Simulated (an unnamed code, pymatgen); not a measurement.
## An unknown phase: cell and symmetry from its lines

Radiation: neutrons of λ = 1.1545 Å. One phase. Its formula is ZnTeF6. Its calculated density is 3.90 g/cm³.

The pattern is calculated, not measured: kinematic powder neutron diffraction, constant wavelength, bound coherent scattering lengths of natural elements, Lorentz factor 1/(sin² θ cos θ), nuclear scattering alone (pymatgen; no thermal factor). In this Laue class inequivalent planes fall at the same angle; a line is named by one strong member, which may differ between radiations. Listed are lines of intensity 1 or more between 2° and 40°.

```csv
2θ (°),d (Å),I
16.492,4.0248,97.7
23.027,2.8921,2.0
23.778,2.8020,1.1
27.599,2.4201,100.0
27.823,2.4009,16.2
29.076,2.2996,7.3
33.338,2.0124,70.5
36.917,1.8232,75.9
36.991,1.8197,26.8
37.899,1.7776,23.2
```

**Task.** Index the lines, give the cell and say what the absences tell of the space group.

A cell with hexagonal axes accounts for every line: 1/d² = 4(h² + hk + k²)/(3a²) + l²/c². Least squares over the listed lines gives 4/(3a²) = 0.042456 and 1/c² = 0.004819 Å⁻².

| 2θ (°) | 1/d² obs | hkl | 1/d² calc |
| --- | --- | --- | --- |
| 16.492 | 0.06173 | 012 | 0.06173 |
| 23.027 | 0.11956 | 104 | 0.11956 |
| 23.778 | 0.12737 | 110 | 0.12737 |
| 27.599 | 0.17074 | 113 | 0.17074 |
| 27.823 | 0.17347 | 006 | 0.17347 |
| 29.076 | 0.18910 | 202 | 0.18910 |
| 33.338 | 0.24692 | 024 | 0.24693 |
| 36.917 | 0.30084 | 116 | 0.30084 |
| 36.991 | 0.30201 | 211 | 0.30201 |
| 37.899 | 0.31647 | 122 | 0.31647 |

Cell: a = 5.6040 Å, c = 14.4057 Å; volume 391.8 Å³.

All indices obey -h+k+l=3n, so the lattice is rhombohedrally centred (R). The space group sets no further condition on zones or rows. Absences alone leave R3, R-3, R32, R3m and R-3m; intensities must choose among them. The listed lines don't settle it: they also obey conditions that the true group lacks (for one, 0kl: l=2n), since the lines that break them are weak, overlapped or out of range. Groups such as R3c and R-3c, each with conditions of its own, can't be excluded from this list.

Z = ρV/(1.6605 M) = 3.90 × 391.8/(1.6605 × 307.00) = 3.00, so Z = 3.

Structure used (ZnTeF6, R-3 (no. 148)):

```
site  atom       x       y       z
  3a    Te       0       0       0
  3b    Zn     1/3     2/3     1/6
 18f     F  0.4068  0.9963  0.2494
```

The structure is made up (other elements in a known structure type) and was relaxed with DFT (PBE) in that symmetry; it need not be stable.

Run times and hardware (ZnTeF6), all on 4 threads of Intel Xeon Platinum 8488C (Sapphire Rapids), shared host:

| program | run | level | atoms | k-mesh | cutoff | wall time |
| --- | --- | --- | --- | --- | --- | --- |
| pymatgen | neutron powder pattern | – | – | – | – | 2.7 s |
| unnamed code | cell relaxation | PBE | 8 | 6×6×6 | 420 eV | 53 s |

[Logs are printed without paths, hosts, clocks, repeated set-up lines and the standing remarks that a program may print on its own settings, such as how far it seeks lower states.]

[A formula made up here can match a known compound.]
